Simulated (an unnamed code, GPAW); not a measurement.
**How MgAg2S2 (model structure) absorbs and reflects light**

Wanted: where MgAg2S2 (model structure) starts to absorb, how strongly, and its refractive index. The cell was made here by substitution or stacking, whether or not such a phase is known. It was built so: All Ca replaced by Mg and Cu replaced by Ag in the P-3m1 structure of CaCu2S2. The cell is first relaxed with the unnamed code.

Calculated with GPAW 26.7.0; DFT, PBE, plane-wave PAW (GPAW data sets), scalar-relativistic, RPA, optical limit.

## Step 1: Set-up

The structure is trigonal, space group P-3m1 (No. 164). Conventional cell: a = 3.891 Å, b = 3.891 Å, c = 6.442 Å, α = 90.00°, β = 90.00°, γ = 120.00°. Ag has 4 S at 2.38 Å nearest. Nearest to S lie 4 Ag at 2.38 Å and 3 Mg at 2.78 Å. Mg has 6 S at 2.78 Å nearest. All Ca replaced by Mg and Cu replaced by Ag in the P-3m1 structure of CaCu2S2. Farther neighbours and most contacts between anions are not listed.

## Step 2: Relaxation

Spectra hang on bond lengths, so the cell is first brought to its minimum.

This step: DFT, PBE, plane-wave PAW, default files, scalar-relativistic, relaxation (unnamed code).

Contents of input.yaml:

```yaml
crystal:
  lattice:
    - [3.8909014985, 0.0, 0.0]
    - [-1.9454507492, 3.3696195413, 0.0]
    - [0.0, 0.0, 6.44171338]
  atoms:
    - { symbol: Ag, position: [0.6666666667, 0.3333333333, 0.62351] }
    - { symbol: Ag, position: [0.3333333333, 0.6666666667, 0.37649] }
    - { symbol: S, position: [0.6666666667, 0.3333333333, 0.2537] }
    - { symbol: S, position: [0.3333333333, 0.6666666667, 0.7463] }
    - { symbol: Mg, position: [0.0, 0.0, 0.0] }
kpoints:
  mp_grid: { grid: [7, 7, 4] }
scf:
  occupations: { method: fermi_dirac, width: 0.05 }
hamiltonian:
  xc: pbe
output:
  forces: true
  stress: true
relax:
  f_tol: 0.02
  max_steps: 50
  cell: {}
```

Started as:

```
> dft run input.yaml --threads 1 --pin off --max-ram 4096MiB --backend cpu --events-out ev --progress --plain --runs-dir out
```

Numbers of over 12 decimals in the logs are rounded to 6 here.

Output:

```text
Engine: dft, aarch64-unknown-linux-gnu
Pseudopotentials: kind: paw
Pseudopotential: Ag, paw, valence charge 19, recommended cutoff 420 eV (normal), Ag.paw
Pseudopotential: S, paw, valence charge 6, recommended cutoff 420 eV (normal), S.paw
Pseudopotential: Mg, paw, valence charge 10, recommended cutoff 420 eV (normal), Mg.paw
Functional definition: PBE
  parameter kappa = 0.804
  parameter beta = 0.066725
  exchange = pbe_x(kappa = kappa, mu = beta*pi^2/3)
  correlation = pbe_c(beta = beta)
Crystal: 5 atoms, lattice volume = 84.456 Å³
Basis set: ecut = 420 eV, 1677 PW (Γ), exchange–correlation on 54×54×90 points (8 copies of the dense FFT grid, shifted against one another)
Bands: 36, of which v1, the nominal top of the filled ones, is band 30 counted from 1 (29 counted from 0)
Symmetry: 12 space group operations
Space group: P-3m1 (ITA 164), of the structure as read, at distance tolerance 4.4e-5 Å
k-points: 28 of 196
Non-local potential: Ag, projectors of the file, l = 0: 3, l = 1: 2, l = 2: 2, l = 3: 1
Non-local potential: S, projectors of the file, l = 0: 2, l = 1: 2, l = 2: 2
Non-local potential: Mg, projectors of the file, l = 0: 3, l = 1: 2, l = 2: 1
PAW form: soft (Blöchl's): semilocal exchange-correlation on the pseudo side does not see the compensation charge
PAW one-centre angular grid: Ag, 590 points (default); XC on 64 Gauss nodes
PAW one-centre angular grid: S, 110 points (default); XC on 64 Gauss nodes
PAW one-centre angular grid: Mg, 110 points (default); XC on 64 Gauss nodes
Initial density: superposition of atomic densities (neutral atoms: chi_scale 0, normalization atom), corrected by the library's trained network
Initial wavefunctions: pseudopotential atomic-orbital guess
Functional: x = pbe(κ = 0.804, μ = 0.219515), c = pbe(β = 0.066725)
SCF iter   1: F=—  HF=-18909.740107 eV  |F-HF|=—  |Δ(HF+E_count)|=         —  Δρ=2.90e-3  dr2=7.35e-3  ethr=1.77e-3  ⟨swp⟩=5.9  Hψ=3965  notcnv=0  defer=2
preconditioner: auto → Resta (q_TF=auto, 2.577 Å⁻¹)  ε∞=6.9  [insulator: Δε(μ)=1.094 eV  Ē_g=9.946 eV  σ=0.050 eV  W_gap=0.61  n_scr=22 (ndim 8)  ℏωp=24.2 eV  f_vac=0.009  D(μ)=0.15/eV (n_scr^D=0)  ε∞_Penn≈6.9]
SCF iter   2: F=—  HF=-18909.738654 eV  |F-HF|=—  |Δ(HF+E_count)|=   1.45e-3  Δρ=1.05e-3  dr2=6.20e-4  ethr=1.22e-5  ⟨swp⟩=2.2  Hψ=1770  notcnv=0  defer=4
SCF iter   3: F=—  HF=-18909.738724 eV  |F-HF|=—  |Δ(HF+E_count)|=   7.00e-5  Δρ=5.13e-4  dr2=1.93e-4  ethr=1.03e-6  ⟨swp⟩=2.1  Hψ=1727  notcnv=0  defer=4
SCF iter   4: F=—  HF=-18909.738772 eV  |F-HF|=—  |Δ(HF+E_count)|=   4.81e-5  Δρ=1.03e-4  dr2=9.21e-6  ethr=3.22e-7  ⟨swp⟩=2.0  Hψ=1418  notcnv=0  defer=4
SCF iter   5: F=—  HF=-18909.738645 eV  |F-HF|=—  |Δ(HF+E_count)|=   1.27e-4  Δρ=2.68e-5  dr2=5.56e-7  ethr=1.53e-8  ⟨swp⟩=2.0  Hψ=1715  notcnv=0  defer=4
SCF iter   6: F=-18909.738645 eV  HF=-18909.738645 eV  |F-HF|=4.95e-8  |Δ(HF+E_count)|=   1.95e-8  Δρ=1.04e-5  dr2=7.13e-8  ethr=1.67e-10  ⟨swp⟩=4.0  Hψ=3581  notcnv=0
SCF 1 converged in 6 iterations: F = -18909.738645 eV  dr2 = 7.13e-8
  greatest PAW one-centre occupation: 1.000 electrons in one spin orbital (limit 2), on the Ag atom at site 1 (counted from 0), in its partial waves of l = 0
relax step   1: F+E_penalty+E_count = -18909.73864544 eV  Δ(F+E_penalty+E_count) = +0.000e0 eV  max|allowed force component| = 4.187e0 eV/Å  Δτ_max = 0.0000 Å  P = +21.470 GPa  Ω = 84.456 Å³  (6 SCF iters, dr2 threshold 1.00e-7 eV, accepted)
Crystal: 5 atoms, lattice volume = 91.002 Å³
Basis set: ecut = 420 eV, 1773 PW (Γ), exchange–correlation on 54×54×90 points (8 copies of the dense FFT grid, shifted against one another)
Initial density: handed on by an earlier stage of this run
Initial wavefunctions: those handed on with the density
iter 1 solved again at ethr=3.79e-4 eV; its pass at ethr=3.10e-3 eV (dr2=2.27e-1 eV) is discarded
SCF iter   1: F=—  HF=-18911.313493 eV  |F-HF|=—  |Δ(HF+E_count)|=         —  Δρ=1.25e-2  dr2=2.29e-1  ethr=3.79e-4  ⟨swp⟩=1.0  Hψ=5550  notcnv=0
preconditioner: auto → Resta (q_TF=auto, 2.545 Å⁻¹)  ε∞=7.2  [insulator: Δε(μ)=0.310 eV  Ē_g=9.387 eV  σ=0.050 eV  W_gap=0.87  n_scr=22 (ndim 8)  ℏωp=23.4 eV  f_vac=0.023  D(μ)=0.04/eV (n_scr^D=0)  ε∞_Penn≈7.2]
SCF iter   2: F=—  HF=-18911.261433 eV  |F-HF|=—  |Δ(HF+E_count)|=   5.21e-2  Δρ=4.57e-3  dr2=1.94e-2  ethr=3.79e-4  ⟨swp⟩=2.0  Hψ=1502  notcnv=0
SCF iter   3: F=—  HF=-18911.256960 eV  |F-HF|=—  |Δ(HF+E_count)|=   4.47e-3  Δρ=1.95e-3  dr2=3.19e-3  ethr=3.23e-5  ⟨swp⟩=2.4  Hψ=1575  notcnv=0
SCF iter   4: F=—  HF=-18911.256756 eV  |F-HF|=—  |Δ(HF+E_count)|=   2.03e-4  Δρ=5.26e-4  dr2=3.00e-4  ethr=5.32e-6  ⟨swp⟩=2.1  Hψ=1472  notcnv=0
SCF iter   5: F=—  HF=-18911.256886 eV  |F-HF|=—  |Δ(HF+E_count)|=   1.30e-4  Δρ=1.32e-4  dr2=1.87e-5  ethr=5.01e-7  ⟨swp⟩=2.0  Hψ=1454  notcnv=0
SCF iter   6: F=—  HF=-18911.256898 eV  |F-HF|=—  |Δ(HF+E_count)|=   1.15e-5  Δρ=2.76e-5  dr2=8.21e-7  ethr=3.12e-8  ⟨swp⟩=2.0  Hψ=1444  notcnv=0
SCF iter   7: F=-18911.256899 eV  HF=-18911.256899 eV  |F-HF|=3.48e-8  |Δ(HF+E_count)|=   9.31e-7  Δρ=8.93e-6  dr2=1.01e-7  ethr=8.33e-10  ⟨swp⟩=4.0  Hψ=3303  notcnv=0
SCF 2 converged in 7 iterations: F = -18911.256899 eV  dr2 = 1.01e-7
relax step   2: F+E_penalty+E_count = -18911.25689857 eV  Δ(F+E_penalty+E_count) = -1.518e0 eV  max|allowed force component| = 1.229e0 eV/Å  Δτ_max = 0.1997 Å  P = +5.715 GPa  Ω = 91.002 Å³  energy of the carried Pulay correction = -1.682e-3 eV  (7 SCF iters, dr2 threshold 5.00e-7 eV, accepted)
Crystal: 5 atoms, lattice volume = 95.275 Å³
Basis set: ecut = 420 eV, 1811 PW (Γ), exchange–correlation on 54×54×90 points (8 copies of the dense FFT grid, shifted against one another)
iter 1 solved again at ethr=8.83e-5 eV; its pass at ethr=3.10e-3 eV (dr2=5.30e-2 eV) is discarded
SCF iter   1: F=—  HF=-18911.532139 eV  |F-HF|=—  |Δ(HF+E_count)|=         —  Δρ=5.17e-3  dr2=5.32e-2  ethr=8.83e-5  ⟨swp⟩=1.1  Hψ=4700  notcnv=0
preconditioner: auto → Resta (q_TF=auto, 2.526 Å⁻¹)  ε∞=7.4  [insulator: Δε(μ)=0.218 eV  Ē_g=9.027 eV  σ=0.050 eV  W_gap=0.72  n_scr=22 (ndim 8)  ℏωp=22.8 eV  f_vac=0.022  D(μ)=0.08/eV (n_scr^D=0)  ε∞_Penn≈7.4]
SCF iter   2: F=—  HF=-18911.522455 eV  |F-HF|=—  |Δ(HF+E_count)|=   9.68e-3  Δρ=2.13e-3  dr2=6.69e-3  ethr=8.83e-5  ⟨swp⟩=2.4  Hψ=1443  notcnv=0
SCF iter   3: F=—  HF=-18911.521547 eV  |F-HF|=—  |Δ(HF+E_count)|=   9.08e-4  Δρ=7.85e-4  dr2=7.22e-4  ethr=1.12e-5  ⟨swp⟩=2.3  Hψ=1257  notcnv=0
SCF iter   4: F=—  HF=-18911.521613 eV  |F-HF|=—  |Δ(HF+E_count)|=   6.63e-5  Δρ=2.65e-4  dr2=8.24e-5  ethr=1.20e-6  ⟨swp⟩=2.2  Hψ=1283  notcnv=0
SCF iter   5: F=—  HF=-18911.521625 eV  |F-HF|=—  |Δ(HF+E_count)|=   1.20e-5  Δρ=6.84e-5  dr2=6.89e-6  ethr=1.37e-7  ⟨swp⟩=2.0  Hψ=1439  notcnv=0
SCF iter   6: F=-18911.521630 eV  HF=-18911.521630 eV  |F-HF|=3.66e-7  |Δ(HF+E_count)|=   4.55e-6  Δρ=1.93e-5  dr2=4.79e-7  ethr=8.33e-10  ⟨swp⟩=3.5  Hψ=4029  notcnv=0
SCF 3 converged in 6 iterations: F = -18911.521630 eV  dr2 = 4.79e-7
relax step   3: F+E_penalty+E_count = -18911.52163026 eV  Δ(F+E_penalty+E_count) = -2.647e-1 eV  max|allowed force component| = 5.113e-1 eV/Å  Δτ_max = 0.0740 Å  P = +0.956 GPa  Ω = 95.275 Å³  energy of the carried Pulay correction = -2.715e-3 eV  (6 SCF iters, dr2 threshold 5.00e-7 eV, accepted)
[...]
relax step   4: F+E_penalty+E_count = -18911.57392738 eV  Δ(F+E_penalty+E_count) = -5.230e-2 eV  max|allowed force component| = 1.471e-1 eV/Å  Δτ_max = 0.0759 Å  P = +0.114 GPa  Ω = 95.723 Å³  energy of the carried Pulay correction = -2.820e-3 eV  (6 SCF iters, dr2 threshold 5.00e-7 eV, accepted)
[...]
relax step   5: F+E_penalty+E_count = -18911.57990837 eV  Δ(F+E_penalty+E_count) = -5.981e-3 eV  max|allowed force component| = 9.225e-2 eV/Å  Δτ_max = 0.0109 Å  P = +0.052 GPa  Ω = 95.830 Å³  energy of the carried Pulay correction = -2.846e-3 eV  (5 SCF iters, dr2 threshold 5.00e-7 eV, accepted)
[...]
relax step   6: F+E_penalty+E_count = -18911.58380137 eV  Δ(F+E_penalty+E_count) = -3.893e-3 eV  max|allowed force component| = 8.184e-3 eV/Å  Δτ_max = 0.0199 Å  P = -0.262 GPa  Ω = 96.139 Å³  energy of the carried Pulay correction = -2.918e-3 eV  (5 SCF iters, dr2 threshold 5.00e-7 eV, accepted)
[...]
relax step   7: F+E_penalty+E_count = -18911.58427014 eV  Δ(F+E_penalty+E_count) = -4.688e-4 eV  max|allowed force component| = 4.443e-3 eV/Å  Δτ_max = 0.0009 Å  P = +0.108 GPa  Ω = 95.630 Å³  energy of the carried Pulay correction = -2.799e-3 eV  (5 SCF iters, dr2 threshold 2.41e-7 eV, accepted)
[...]
relax step   8: F+E_penalty+E_count = -18911.58428918 eV  Δ(F+E_penalty+E_count) = -1.904e-5 eV  max|allowed force component| = 4.334e-4 eV/Å  Δτ_max = 0.0011 Å  P = -0.002 GPa  Ω = 95.783 Å³  energy of the carried Pulay correction = -2.834e-3 eV  (4 SCF iters, dr2 threshold 3.09e-8 eV, accepted)
Basis set: ecut = 420 eV, 1907 PW (Γ), exchange–correlation on 54×54×96 points (8 copies of the dense FFT grid, shifted against one another)
Initial wavefunctions: pseudopotential atomic-orbital guess (no wavefunctions were taken with the density)
iter 1 solved again at ethr=7.18e-8 eV; its pass at ethr=3.10e-3 eV (dr2=4.31e-5 eV) is discarded
SCF iter   1: F=—  HF=-18911.585774 eV  |F-HF|=—  |Δ(HF+E_count)|=         —  Δρ=3.14e-4  dr2=7.70e-6  ethr=7.18e-8  ⟨swp⟩=3.5  Hψ=6359  notcnv=0
preconditioner: auto → Resta (q_TF=auto, 2.524 Å⁻¹)  ε∞=7.5  [insulator: Δε(μ)=0.173 eV  Ē_g=8.930 eV  σ=0.050 eV  W_gap=0.58  n_scr=22 (ndim 8)  ℏωp=22.8 eV  f_vac=0.017  D(μ)=0.12/eV (n_scr^D=0)  ε∞_Penn≈7.5]
SCF iter   2: F=—  HF=-18911.586051 eV  |F-HF|=—  |Δ(HF+E_count)|=   2.77e-4  Δρ=1.56e-4  dr2=1.82e-6  ethr=1.28e-8  ⟨swp⟩=2.0  Hψ=1664  notcnv=0
SCF iter   3: F=—  HF=-18911.586180 eV  |F-HF|=—  |Δ(HF+E_count)|=   1.29e-4  Δρ=3.60e-5  dr2=1.14e-7  ethr=3.04e-9  ⟨swp⟩=2.2  Hψ=1430  notcnv=0
SCF iter   4: F=—  HF=-18911.586186 eV  |F-HF|=—  |Δ(HF+E_count)|=   6.05e-6  Δρ=1.89e-6  dr2=1.73e-9  ethr=1.90e-10  ⟨swp⟩=2.0  Hψ=1833  notcnv=0
SCF iter   5: F=—  HF=-18911.586186 eV  |F-HF|=—  |Δ(HF+E_count)|=   3.47e-9  Δρ=3.06e-7  dr2=1.25e-10  ethr=2.88e-12  ⟨swp⟩=2.0  Hψ=1457  notcnv=0
SCF iter   6: F=-18911.586186 eV  HF=-18911.586186 eV  |F-HF|=3.64e-12  |Δ(HF+E_count)|=  4.37e-11  Δρ=1.11e-7  dr2=1.28e-11  ethr=1.00e-12  ⟨swp⟩=4.0  Hψ=3307  notcnv=0
SCF 9 converged in 6 iterations: F = -18911.586186 eV  dr2 = 1.28e-11
relax step   9: F+E_penalty+E_count = -18911.58618615 eV  Δ(F+E_penalty+E_count) = -1.897e-3 eV  max|allowed force component| = 1.977e-4 eV/Å  Δτ_max = 0.0000 Å  P = -0.016 GPa  Ω = 95.783 Å³  stress off target by 1.95e-2 GPa  SCF on the basis re-selected at this cell (its energy is not comparable with the rows above)  (6 SCF iters)
basis re-selected at this cell: Δ(F+E_penalty+E_count) = -1.897e-3 eV, ΔP = -0.013 GPa vs the last step (what re-selecting the basis moved, of the pressure what is left beyond the Pulay correction that the steps carried, after the strain that the cell walked since its last selection, with what the two solves' SCF thresholds leave and, on support functions, any second-order correction that the steps lacked; it is no measure of the basis error at this ecutwfc). The dense FFT grid was sized anew with the basis: this SCF ran on 27×27×48 points, the steps before it on 27×27×45, so part of this shift can come from that change (see relax.cell in the input reference). [rest of the remark cut]
SCF converged after 6 iterations
Free energy (F): -18911.586186 eV
Harris-Foulkes:  -18911.586186 eV  (|F-HF|=3.64e-12)
Internal energy: -18911.584985 eV  (E = F + TS)
E sigma→0 (E₀):  -18911.585585 eV
Entropy (-TS):   -0.001201 eV (-0.240 meV/atom)
Fermi energy:    9.532680 eV
--- Per-component energies (eV) ---
  E_band       = -1002.828876
  E_kinetic    = 1345.627888
  E_local      = -8224.432900  (includes V_loc(G=0)·N_el)
  E_nonlocal   = 315.515942
  E_hartree    = 3554.149762
  E_xc         = -592.057918
  E_vxc        = -680.919985  (∫ρ·V_xc dr)
  E_paw        = -9300.805171  (= ΣΔE_a)
  E_vpaw       = -866.919921  (= ΣTr[D̂ρ^β])
  E_aug_tail   = 0.000613  (compensation charges beyond the density's cutoff)
  E_ewald      = -6009.583200
  E_smearing   = -0.001201  (= −TS)
  E_closure    = -0.000000  (closes the sum)
  Σ components = -18911.586186   (vs F -18911.586186, Δ=0.00e0)
--- Forces (eV/Å), atoms counted from 1 ---
  atom   1  Ag    -0.00000000     0.00000000     0.00019768
  atom   2  Ag     0.00000000    -0.00000000    -0.00019768
  atom   3  S      0.00000000    -0.00000000    -0.00018009
  atom   4  S     -0.00000000     0.00000000     0.00018009
  atom   5  Mg     0.00000000    -0.00000000     0.00000000
  max |Σ_I F_I| component: 1.85e-17 eV/Å
--- Stress (GPa, compression-positive) ---
       -0.019482       0.000000      -0.000000
       -0.000000      -0.019482      -0.000000
       -0.000000      -0.000000      -0.007592
  P = ⅓ Tr σ = -0.0155 GPa (-0.155 kbar)
--- Relaxed structure (8 steps of the walk, 8 accepted, 1 SCFs on fresh bases) ---
  F+E_penalty+E_count = -18911.58618615 eV   max|allowed force component| = 1.977e-4 eV/Å   (the final SCF, on the basis selected at the relaxed cell)
  cell:  # Å, volume = 95.7825 Å³
    - [4.009531, -2.9747746065418824e-11, 0]
    - [-2.004766, 3.472356, 0]
    - [0, 0, 6.879682]
  atoms:
    - { symbol: Ag, position: [0.666667, 0.333333, 0.617272] }
    - { symbol: Ag, position: [0.333333, 0.666667, 0.382728] }
    - { symbol: S, position: [0.666667, 0.333333, 0.199925] }
    - { symbol: S, position: [0.333333, 0.666667, 0.800075] }
    - { symbol: Mg, position: [0, 0, -8.617451283009092e-19] }
```

The job ended after 32 s (1 thread of Arm Neoverse V2, shared host; peak memory 0.39 GiB).

Step by step:

| step | energy less that of the first step (eV) | largest force component (eV/Å) | pressure (GPa) | volume (Å³) |
| --- | --- | --- | --- | --- |
| 1 | 0.0000 | 4.1875 | 21.47 | 84.46 |
| 2 | -1.5183 | 1.2292 | 5.72 | 91.00 |
| 3 | -1.7830 | 0.5113 | 0.96 | 95.28 |
| 4 | -1.8353 | 0.1471 | 0.11 | 95.72 |
| 5 | -1.8413 | 0.0922 | 0.05 | 95.83 |
| 6 | -1.8452 | 0.0082 | -0.26 | 96.14 |
| 7 | -1.8456 | 0.0044 | 0.11 | 95.63 |
| 8 | -1.8456 | 0.0004 | 0.00 | 95.78 |
| 9* | -1.8475 | 0.0002 | -0.02 | 95.78 |

Relaxation steps marked * repeat the geometry before them on a plane-wave basis chosen anew for their cell, so energy and pressure can jump there.

Forces are held to the 12 operations that the run works with; a distortion that breaks them can't arise in this run.

| conventional cell, symmetrised | before | after | change |
| --- | --- | --- | --- |
| a (Å) | 3.891 | 4.010 | +3.0 % |
| b (Å) | 3.891 | 4.010 | +3.0 % |
| c (Å) | 6.442 | 6.880 | +6.8 % |
| volume (Å³/atom) | 16.89 | 19.16 | +13.4 % |

The atoms that moved most (Å, as changes of fractional coordinates times the final cell):

| atom | dx | dy | dz | length |
| --- | --- | --- | --- | --- |
| S4 | 0.000 | 0.000 | 0.370 | 0.370 |
| S3 | 0.000 | 0.000 | -0.370 | 0.370 |
| Ag2 | 0.000 | 0.000 | 0.043 | 0.043 |
| Ag1 | 0.000 | 0.000 | -0.043 | 0.043 |

Final coordinates:

```cif
data_structure
_symmetry_space_group_name_H-M 'P 1'
_symmetry_Int_Tables_number 1
_cell_length_a 4.0095
_cell_length_b 4.0095
_cell_length_c 6.8797
_cell_angle_alpha 90.000
_cell_angle_beta 90.000
_cell_angle_gamma 120.000
_cell_volume 95.78
loop_
_atom_site_label
_atom_site_type_symbol
_atom_site_fract_x
_atom_site_fract_y
_atom_site_fract_z
_atom_site_occupancy
Ag1 Ag 0.66667 0.33333 0.61727 1
Ag2 Ag 0.33333 0.66667 0.38273 1
S3 S 0.66667 0.33333 0.19992 1
S4 S 0.33333 0.66667 0.80008 1
Mg5 Mg 0.00000 0.00000 0.00000 1
```

The relaxation ends with a largest force component of 2.0e-4 eV/Å and a pressure of -0.02 GPa.

[end of part 1 of 3]

[Machine, clock and banner lines and Python warnings are left out of the logs.]

[Logs are printed without paths, hosts, clocks, repeated set-up lines and the standing remarks that a program may print on its own settings, such as how far it seeks lower states.]

[Hosts, paths, dates, database ids (printed as entryN), source tags and the programs' standing remarks are cut or masked in the printed files.]
